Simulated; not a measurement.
# Calculated records

Simulated STM of Ir(533). The cell holds 11 atoms: 11 Ir. Its edges and angles: a = 2.715 Å, b = 9.006 Å, c = 22.856 Å, α = 90.0°, β = 90.0°, γ = 98.7°. Vacuum lies along c. The calculation used plane-wave DFT, LDA, built-in PAW; Tersoff-Hamann images (and 1 further level or step), with cutoff 420 eV, 22×8×1 k-mesh, Fermi-Dirac occupations, smearing width 0.05 eV, surface Ir(533), biases (-0.1, -0.5, -1, 0.1, 0.5, 1) V, heights (2.5, 4) Å in one of its runs. The work function is 5.60 eV. The filled states, sample bias -0.1 V, setpoint the mean density at 4 Å are corrugation 1.4 Å, highest over Ir and the filled states, sample bias -0.5 V, setpoint the mean density at 4 Å are corrugation 1.2 Å, highest over Ir. The filled states, sample bias -1 V, setpoint the mean density at 4 Å are corrugation 1.2 Å, highest over Ir and the empty states, sample bias +0.1 V, setpoint the mean density at 4 Å are corrugation 1.4 Å, highest over Ir. The empty states, sample bias +0.5 V, setpoint the mean density at 4 Å are corrugation 1.4 Å, highest over Ir and the empty states, sample bias +1 V, setpoint the mean density at 4 Å are corrugation 1.3 Å, highest over Ir. It took 3 runs, 18 min in all on 4 threads of Arm Neoverse N1, shared host (the runs of this entry). The bright spots lie over Ir in the filled states and over Ir in the empty states, with corrugations from 1.2 to 1.4 Å. Between 3 and 5 Å the density falls as exp(−2κz) with κ from 1.24 to 1.33 Å⁻¹, so the current drops by a factor of 12 to 14 per ångström. The program's warnings: xc potential rough in thin density. Windows of 0.1 eV or less hold few states of the mesh, so their images are sensitive to sampling. The in-plane cell was held at the value typed in, not relaxed. Spin-orbit coupling is left out, which matters for the bands of elements this heavy.

```
Ir
1.0
     2.71529    0.00000    0.00000
    -1.35765    8.90267    0.00000
     0.00000    0.00000   22.85595
Ir
11
Cartesian
  0.0000 2.0704 8.5000
  0.0000 8.6956 9.0856
  1.3576 6.4182 9.6712
  0.0003 4.1733 10.1460
  1.3578 1.9323 10.7172
  1.3578 8.5125 11.3155
  -0.0004 6.1787 11.8960
  1.3574 3.9432 12.4883
  -0.0002 1.6772 12.9668
  0.0008 8.3425 13.5598
  1.3577 6.1678 14.0762
```

[Logs are printed without paths, hosts, clocks, repeated set-up lines and the standing remarks that a program may print on its own settings, such as how far it seeks lower states.]

[Hosts, paths, dates, database ids (printed as entryN), source tags and the programs' standing remarks are cut or masked in the printed files.]
